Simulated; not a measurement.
```json
{"subject": "Fe wire along [100], 25 atoms a period: bands along the axis", "lattice_ang": [[18.12, 0.0, 0.0], [0.0, 18.12, 0.0], [0.0, 0.0, 2.7374]], "atoms": [["Fe", 0.1879, 0.5, 0.0], ["Fe", 0.3404, 0.3404, 0.0], ["Fe", 0.3419, 0.5, 0.0], ["Fe", 0.3404, 0.6596, 0.0], ["Fe", 0.5, 0.1879, 0.0], ["Fe", 0.5, 0.3419, 0.0], ["Fe", 0.5, 0.5, 0.0], ["Fe", 0.5, 0.6581, 0.0], ["Fe", 0.5, 0.8121, 0.0], ["Fe", 0.6596, 0.3404, 0.0], ["Fe", 0.6581, 0.5, 0.0], ["Fe", 0.6596, 0.6596, 0.0], ["Fe", 0.8121, 0.5, 0.0], ["Fe", 0.2629, 0.4209, 0.5], ["Fe", 0.2629, 0.5791, 0.5], ["Fe", 0.4209, 0.2629, 0.5], ["Fe", 0.42, 0.42, 0.5], ["Fe", 0.42, 0.58, 0.5], ["Fe", 0.4209, 0.7371, 0.5], ["Fe", 0.5791, 0.2629, 0.5], ["Fe", 0.58, 0.42, 0.5], ["Fe", 0.58, 0.58, 0.5], ["Fe", 0.5791, 0.7371, 0.5], ["Fe", 0.7371, 0.4209, 0.5], ["Fe", 0.7371, 0.5791, 0.5]], "method": "DFT PBE, plane waves, PAW; relaxation of a wire's period; PAW set soft_1 (and 1 further level or step)", "program": "unnamed code", "settings_of_one_run": "cutoff 420 eV, 1×1×29 k-mesh, Fermi-Dirac occupations, smearing width 0.05 eV, collinear spin, PAW set soft 1, starting moments on Fe, summing to 60 μB", "cost": "2 runs, 31 min in all on 4 threads of Intel Xeon Platinum 8488C (Sapphire Rapids), shared host (the runs of this entry)", "notes": "The run is spin-polarised, with a total moment of 64.40 μB a cell (absolute 66.79). Values taken over the cell’s volume include its vacuum. No search over magnetic orders was made; another may lie lower.", "results": {"cell_length_pbe": "2.737 Å", "absolute_moment_pbe": "66.8 μB", "ballistic_conductance_by_band_crossings_a_lower_bound_pbe": "20 G₀"}}
```

[Logs are printed without paths, hosts, clocks, repeated set-up lines and the standing remarks that a program may print on its own settings, such as how far it seeks lower states.]

[Hosts, paths, dates, database ids (printed as entryN), source tags and the programs' standing remarks are cut or masked in the printed files.]
